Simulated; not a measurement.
Entries from a set of simulations; values are calculated unless marked as measured.

```xyz
8
Lattice="0.000 3.301 3.301 3.301 0.000 3.301 3.301 3.301 0.000" Properties=species:S:1:pos:R:3 pbc="T T T" subject="LiBe6Si (built on the sites of a database entry of LiCa6Ge): phonons and vibrational spectra" method="DFT LDA, scalar-relativistic, plane waves, PAW" program="unnamed code" settings_of_one_run="cutoff 420 eV, 12×12×12 k-mesh, 4×4×4 q-mesh, Methfessel-Paxton occupations, smearing width 0.2 eV" cost="6 runs, 31 min in all on 4 threads of Arm Neoverse V1, shared host (the runs of this entry)" notes="The structure was built from a prototype and need not be the compound’s stable phase. With no gap, or one that is small against the smearing, the frequencies hang on the k mesh and the smearing, most of all near Kohn anomalies. The phonon runs are without spin polarisation, although the cell has an odd electron count. The starting cell was built on a prototype and not taken from a measurement, so the phase need not exist. These are harmonic frequencies at zero temperature: anharmonic shifts, linewidths and thermal expansion are left out." space_group_after_relaxation_within_0p01_a="Fm-3m" volume_per_atom="8.99 Å³" electronic_character="no gap on this mesh" highest_optical_mode_at_the_zone_centre_no_lo_to_term="632 cm⁻¹" lowest_optical_zone_centre_mode="242 cm⁻¹" lowest_mode_on_the_q_mesh_acoustic_modes_at_gamma_apart="90.9 cm⁻¹" highest_frequency_on_the_path_or_at_a_solved_wavevector="632 cm⁻¹" zero_point_energy_per_atom="69.3 meV" heat_capacity_at_300_k="19.0 J/(mol atoms K)" vibrational_entropy_at_300_k="15.6 J/(mol atoms K)" debye_temperature_second_moment="733 K" imaginary_modes_on_the_4x4x4_q_mesh="none"
Li    3.301    3.301    3.301
Be    0.000    1.651    1.651
Be    1.651    1.651    3.301
Be    3.301    1.651    1.651
Be    1.651    1.651    0.000
Be    1.651    0.000    1.651
Be    1.651    3.301    1.651
Si    0.000    0.000    0.000
```

[Logs are printed without paths, hosts, clocks, repeated set-up lines and the standing remarks that a program may print on its own settings, such as how far it seeks lower states.]

[Hosts, paths, dates, database ids (printed as entryN), source tags and the programs' standing remarks are cut or masked in the printed files.]
